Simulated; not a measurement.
# GeCl2 (model cell, started as rutile): following an unstable mode, part 3 of 3

Which phase does GeCl2 (model cell, started as rutile) fall into along its unstable mode, and how much energy does it gain?

DFT r2SCAN, scalar-relativistic, plane waves, PAW.

So far. Step 5 (Energy along the mode, all amplitudes (two of the runs …): The lowest of the steps tried is at 0.14 Å, 3.95 meV/atom below the parent; the bottom of the well need not coincide with a step. Step 7 (The new phase in its own primitive cell): The largest force component left is 0.20 meV/Å and the pressure is 0.001 GPa, within the tolerances set. The cell now holds 27.46 Å³/atom. The relaxed cell has a, b, c = 3.933, 8.958, 9.353 Å (conventional setting).

The structure was built from a prototype and need not be the compound's stable phase.

**8. Modes of the new phase, k-mesh 6×4×4**

A relaxed structure may still be a saddle point, so its zone-centre modes are computed. The response to a homogeneous field gives the Born charges and the dielectric tensor.

File input.yaml:

```yaml
crystal:
  lattice:
    - [3.9331700764, 0.0, 0.0]
    - [0.0, 4.4787506656, 4.6762983701]
    - [0.0, -4.4787506656, 4.6762983701]
  atoms:
    - { symbol: Ge, position: [0.0, 0.0020234722, 0.0020234722] }
    - { symbol: Ge, position: [0.5, 0.5206527159, 0.5206527159] }
    - { symbol: Cl, position: [0.0, 0.305076849, 0.7137737088] }
    - { symbol: Cl, position: [0.0, 0.7137737088, 0.305076849] }
    - { symbol: Cl, position: [0.5, 0.7715627299, 0.7715627299] }
    - { symbol: Cl, position: [0.5, 0.1725978813, 0.1725978813] }
kpoints:
  mp_grid: { grid: [6, 4, 4] }
hamiltonian:
  xc: r2scan
scf:
  occupations: { method: fixed }
output:
  eigenvalues: true
phonons:
  method: dfpt
  dielectric: true
  rigid_motions: translations
```

Launch:

```sh
> dft run input.yaml --threads 8 --pin off --max-ram 14336MiB --backend cpu --events-out ev --progress --plain --runs-dir out
```

Numbers of over 12 decimals in the logs are rounded to 6 here.

Output:

```text
[...]
Crystal: 6 atoms, lattice volume = 164.752 Å³
Basis set: ecut = 500 eV, 4195 PW (Γ), exchange–correlation on 150×240×240 points (125 copies of the dense FFT grid, shifted against one another)
Bands: 34, of which v1, the nominal top of the filled ones, is band 28 counted from 1 (27 counted from 0)
Symmetry: 4 space group operations
k-points: 52 of 96 (irreducible under 1 space group operation, time reversal used)
[...]
SCF iter   1: F=—  HF=-12944.755150 eV  |F-HF|=—  |Δ(HF+E_count)|=         —  Δρ=4.80e-3  dr2=2.24e-2  dr2_τ=1.06e-2  ethr=1.77e-3  ⟨swp⟩=5.0  Hψ=6380  notcnv=0  defer=200
[...]
SCF iter  10: F=-12944.772171 eV  HF=-12944.772171 eV  |F-HF|=4.00e-11  |Δ(HF+E_count)|=  4.84e-10  Δρ=1.66e-7  dr2=6.40e-11  dr2_τ=6.74e-12  ethr=1.00e-12  ⟨swp⟩=12.8  Hψ=10730  notcnv=0
SCF 1 converged in 10 iterations: F = -12944.772171 eV  dr2 = 6.40e-11
[...]
NSCF: frozen V_eff on 2 k-points
[...]
── the response to a field inside a basis, on 6×4×4 k-points: an SCF that follows is theirs, and a resumed run solves both again ──
Bands: 29, of which v1, the nominal top of the filled ones, is band 28 counted from 1 (27 counted from 0)
k-points: 18 of 96 (time reversal used)
[...]
Eigensolver: Dense (18 Hₖ)
SCF iter   1: F=—  HF=-12944.670321 eV  |F-HF|=—  |Δ(HF+E_count)|=         —  Δρ=3.94e-4  dr2=6.53e-5  dr2_τ=3.73e-5  ethr=1.00e-1
[...]
SCF iter   5: F=-12944.670499 eV  HF=-12944.670499 eV  |F-HF|=1.85e-8  |Δ(HF+E_count)|=   1.25e-7  Δρ=3.10e-6  dr2=2.71e-8  dr2_τ=8.19e-10  ethr=2.79e-10
SCF 1 converged in 5 iterations: F = -12944.670499 eV  dr2 = 2.71e-8
[...]
WARN: field response: ε∞ stands inside a basis, on 6×4×4 points; the force constants stand on the 6×4×4 k-mesh, whose period is 13.68 times the interband length at k = (-0.5000, 0.0000, -0.5000), direct gap 3.048 eV, under 14: take them and everything formed from them as unconverged, and compare with a denser kpoints.mp_grid
SCF converged after 10 iterations
Free energy (F): -12944.772171 eV
[...]
Internal energy: -12944.772171 eV  (E = F + TS)
E sigma→0 (E₀):  -12944.772171 eV
Fermi energy:    2.807096 eV
[...]
--- Band table (eV; the first three rows and the last of 52) ---
  k-point 0: bands = [... 24 lower, 0.7287, 0.8175, 1.1358, 2.6819, 5.0758, 5.4261, 6.0614, 7.8683, ... 2 higher]
  k-point 1: bands = [... 24 lower, 0.6148, 0.9661, 1.0300, 2.3145, 5.2967, 5.7003, 6.2956, 7.4644, ... 2 higher]
  k-point 2: bands = [... 24 lower, 0.5909, 0.8762, 1.3578, 1.6525, 5.5441, 6.1117, 6.7452, 6.9692, ... 2 higher]
  k-point 51: bands = [... 24 lower, 0.6388, 0.7387, 1.0447, 1.5408, 6.8101, 7.0765, 7.1648, 7.2140, ... 2 higher]
[...]
ASR residual: 2.925e-4 → 0.000e0 eV/Å²; symmetrization residual: 5.029e-5 eV/Å²
  ASR residual per site (eV/Å²): 1.38e-4 5.96e-5 6.86e-5 6.86e-5 2.92e-4 1.10e-4
[...]
ε∞ (high-frequency dielectric tensor):
        4.791976    -0.000000     0.000000
       -0.000000     5.335134     0.000000
        0.000000     0.000000     4.213894
  softest optical mode at Γ: -113.26 cm⁻¹; the repairs (sum rule, projections) moved no ω² at Γ by more than (3.05 cm⁻¹)²
  Born effective charges Z* (e; rows j = field, columns β = displacement):
    site 0:
         3.87370   -0.00000    0.00000
        -0.00000    4.95111    0.00000
        -0.00000    0.00000    2.56406
    site 1:
         3.97213    0.00000    0.00000
        -0.00000    3.40732    0.00000
         0.00000    0.00000    3.25759
    site 2:
        -1.98029   -0.00000   -0.00000
         0.00000   -3.88317   -0.17234
        -0.00000   -0.36293   -0.29155
    site 3:
        -1.98029   -0.00000   -0.00000
        -0.00000   -3.88317    0.17234
        -0.00000    0.36293   -0.29155
    site 4:
        -1.04931    0.00000    0.00000
         0.00000   -0.25163   -0.00000
         0.00000   -0.00000   -3.53496
    site 5:
        -2.83594    0.00000    0.00000
         0.00000   -0.34045   -0.00000
         0.00000   -0.00000   -1.70360
  Z* charge neutrality: 1.760e-2 e pre-enforcement
  solved inside a basis spanned on kpoints, on 6×4×4 k-points, its susceptibility summed on 12×8×8: ε∞ is read to err by 2.2e-2, Z* by 3.3e-2 e (field_mesh: kpoints solves on kpoints); Z* is corrected for what the basis lacks
  optical modes at Γ without the LO–TO term, one row a degenerate level:
      ω (cm⁻¹)  modes    IR ((D/Å)²/amu)
       -113.26      1            30.0788
        -72.07      1             0.7350
        -28.82      1             0.0164
         59.88      1            19.1857
         74.39      1             0.1509
         77.26      1             0.6162
         91.82      1             0.3034
        105.70      1             0.0325
        122.25      1             0.2893
        130.42      1             0.2963
        143.92      1             0.0000
        178.71      1             0.8256
        183.20      1            12.0839
        220.48      1             1.4135
        277.37      1             1.8247
  optical modes at Γ + LO–TO along q̂ = [1.0000, 0.0000, 0.0000]:
      ω (cm⁻¹)  modes    IR ((D/Å)²/amu)
       -113.26      1            30.0788
        -70.15      1             0.0135
        -28.82      1             0.0164
         74.39      1             0.1509
[...]
optical modes at Γ + LO–TO along q̂ = [0.0000, 1.0000, 0.0000]:
      ω (cm⁻¹)  modes    IR ((D/Å)²/amu)
[...]
optical modes at Γ + LO–TO along q̂ = [0.0000, 0.0000, 1.0000]:
      ω (cm⁻¹)  modes    IR ((D/Å)²/amu)
[...]
59.88      1            19.1857
         75.57      1             0.0221
         77.26      1             0.6162
         91.82      1             0.3034
        105.70      1             0.0325
        123.38      1             0.0280
        130.42      1             0.2963
        143.92      1             0.0000
        178.71      1             0.8256
        214.93      1             0.3313
        254.99      1             3.4775
        309.62      1            11.9035
```

Wall time 9.5 min (8 threads of Arm Neoverse N1, shared host); peak memory 3.7 GiB; 73 min of CPU time.

This step gave:

| Item | Value |
| --- | --- |
| sum-rule residual before enforcement | 2.92e-4 eV/Å² |
| miss of the charge sum rule | 0.01760 e |
| estimated error of the dielectric tensor | 0.02214 |
| estimated error of the Born charges | 0.03272 e |
| point group | mm2 |
| highest optical mode at the zone centre (no LO-TO term) | 277.4 cm⁻¹ |
| lowest optical zone-centre mode | -113.3 cm⁻¹ |
| mean high-frequency dielectric constant | 4.780 |
| largest Born charge (third of the trace) | 3.796 e |
| top of the zone-centre spectrum with the field | 309.6 cm⁻¹ |

Without the LO-TO term. Patterns of degenerate modes are one choice out of their space. The modes at Γ (shares of kinetic energy by element, %) (negative means imaginary):

| mode | frequency (cm⁻¹) | symmetry | Ge % | Cl % |
| --- | --- | --- | --- | --- |
| 1 | -113.3 | B2 | 38 | 62 |
| 2 | -72.1 | B1 | 74 | 26 |
| 3 | -28.8 | B2 | 0 | 100 |
| 4 | 0.0 | acoustic | 51 | 49 |
| 5 | 0.0 | acoustic | 51 | 49 |
| 6 | 0.0 | acoustic | 51 | 49 |
| 7 | 59.9 | B1 | 52 | 48 |
| 8 | 74.4 | A1 | 19 | 81 |
| 9 | 77.3 | B1 | 23 | 77 |
| 10 | 91.8 | B2 | 18 | 82 |
| 11 | 105.7 | B2 | 5 | 95 |
| 12 | 122.2 | A1 | 61 | 39 |
| 13 | 130.4 | B1 | 1 | 99 |
| 14 | 143.9 | A2 | 0 | 100 |
| 15 | 178.7 | B2 | 88 | 12 |
| 16 | 183.2 | A1 | 27 | 73 |
| 17 | 220.5 | A1 | 19 | 81 |
| 18 | 277.4 | A1 | 23 | 77 |

Displacements in mode 1 (-113.3 cm⁻¹), the largest set to 1:
```
Ge1  0.00  0.73  0.00
Ge2  0.00  0.23  0.00
Cl3  0.00 -1.00 -0.09
Cl4  0.00 -1.00  0.09
Cl5  0.00  0.00  0.00
Cl6  0.00  0.02  0.00
```

Displacements in mode 16 (183.2 cm⁻¹), the largest set to 1:
```
Ge1  0.00  0.00 -0.34
Ge2  0.00  0.00 -0.64
Cl3  0.00  0.74  0.05
Cl4  0.00 -0.74  0.05
Cl5  0.00  0.00  1.00
Cl6  0.00  0.00  0.92
```

Optical modes at the zone centre, without and with the macroscopic field of the longitudinal modes; each column is sorted by frequency, so a row need not hold one and the same mode. Modes with and without the field, by row:

| rank among optical modes | no field (cm⁻¹) | q along (1, 0, 0) (cm⁻¹) | q along (0, 1, 0) (cm⁻¹) | q along (0, 0, 1) (cm⁻¹) |
| --- | --- | --- | --- | --- |
| 1 | -113.3 | -113.3 | -72.1 | -113.3 |
| 2 | -72.1 | -70.2 | -29 | -72.1 |
| 3 | -28.8 | -28.8 | 59.9 | -28.8 |
| 4 | 59.9 | 74.4 | 74.4 | 59.9 |
| 5 | 74.4 | 76.8 | 77.3 | 75.6 |
| 6 | 77.3 | 91.8 | 90.1 | 77.3 |
| 7 | 91.8 | 105.7 | 105.5 | 91.8 |
| 8 | 105.7 | 122.2 | 122.2 | 105.7 |
| 9 | 122.2 | 129.4 | 130.4 | 123.4 |
| 10 | 130.4 | 143.9 | 143.9 | 130.4 |
| 11 | 143.9 | 178.7 | 171.3 | 143.9 |
| 12 | 178.7 | 183.2 | 183.2 | 178.7 |
| 13 | 183.2 | 220.5 | 220.5 | 214.9 |
| 14 | 220.5 | 244.8 | 256.8 | 255 |
| 15 | 277.4 | 277.4 | 277.4 | 309.6 |

Born charge (rows field, columns displacement) (e), principal values of the symmetric part by kind of site:

| atom | atoms with these values | low | middle | high | mean |
| --- | --- | --- | --- | --- | --- |
| Ge1 | 1 | 2.56 | 3.87 | 4.95 | 3.80 |
| Ge2 | 1 | 3.26 | 3.41 | 3.97 | 3.55 |
| Cl3 | 2 | -3.90 | -1.98 | -0.27 | -2.05 |
| Cl5 | 1 | -3.54 | -1.05 | -0.25 | -1.61 |
| Cl6 | 1 | -2.84 | -1.70 | -0.34 | -1.63 |

In full for Cl5:

```
-1.05  0.00  0.00
 0.00 -0.25  0.00
 0.00  0.00 -3.54
```

High-frequency dielectric tensor:

```
4.79 0.00 0.00
0.00 5.34 0.00
0.00 0.00 4.21
```

Transverse modes; imaginary modes are left out. Lines of the infrared spectrum (strongest = 100):

| position (cm⁻¹) | label | relative intensity |
| --- | --- | --- |
| 60 | B1 | 100 |
| 74 | A1 | 0.8 |
| 77 | B1 | 3.2 |
| 92 | B2 | 1.6 |
| 106 | B2 | 0.2 |
| 122 | A1 | 1.5 |
| 130 | B1 | 1.5 |
| 144 | A2 | 0.0 |
| 179 | B2 | 4.3 |
| 183 | A1 | 63 |
| 220 | A1 | 7.4 |
| 277 | A1 | 10 |

Before it was imposed, the acoustic sum rule was missed by 2.9e-4 eV/Å² and the charge sum rule by 0.018 e. Small misses are needed for a sound result but don't prove that mesh and cutoff are converged. The lowest optical mode is imaginary, 113.3i cm⁻¹, so the energy falls along it.

The log warns of the k mesh: “the force constants stand on the 6×4×4 k-mesh, whose period is 13.68 times the interband length at k = (-0.5000, 0.0000, -0.5000), direct gap 3.048 eV, under 14: take them and everything formed from them as unconverged”.

**9. Summary of results**

- unstable mode of the parent: q = (0, 0, 0), 101i cm⁻¹
- depth at the lowest point sampled: 3.95 meV/atom
- largest atomic shift at that point: 0.14 Å
- space group reached (within 0.01 Å): Amm2
- energy gained over the parent (first relaxation, on the mesh of the frozen mode): 9.32 meV/atom
- volume per atom, phase reached: 27.5 Å³
- gap on the k-mesh, phase reached: 2.27 eV
- lowest optical zone-centre mode, phase reached: -113 cm⁻¹
- highest optical mode at the zone centre (no LO-TO term), phase reached: 277 cm⁻¹

Along this mode the structure falls into Amm2, 9.32 meV/atom below the parent. At the parent's cell the well is 3.947 meV/atom deep on the steps tried, with its lowest point at a shift of 0.14 Å. Relaxing atoms and cell changes the gain by +5.37 meV/atom against the lowest step (energies at zero smearing). The new phase still has an imaginary mode at the zone centre of its cell, so it is a saddle point on the way to a lower structure. Of the 6 patterns followed to their end from this parent, this one ends 43.1 meV/atom above the lowest, P4_12_12. Each path keeps the symmetry of its pattern, so a lower phase may lie along a pattern not tried. With the field response the log warns that the k mesh is coarse for the force constants too, so the frequencies may not be converged. The q mesh is too sparse to interpolate, so only the solved wavevectors are given. The program warns that the interpolation holds no quadrupole term, so branches close to Γ can be off in this crystal. The starting cell was built on a prototype and not taken from a measurement, so the phase need not exist.

[Logs are printed without paths, hosts, clocks, repeated set-up lines and the standing remarks that a program may print on its own settings, such as how far it seeks lower states.]

[Hosts, paths, dates, database ids (printed as entryN), source tags and the programs' standing remarks are cut or masked in the printed files.]
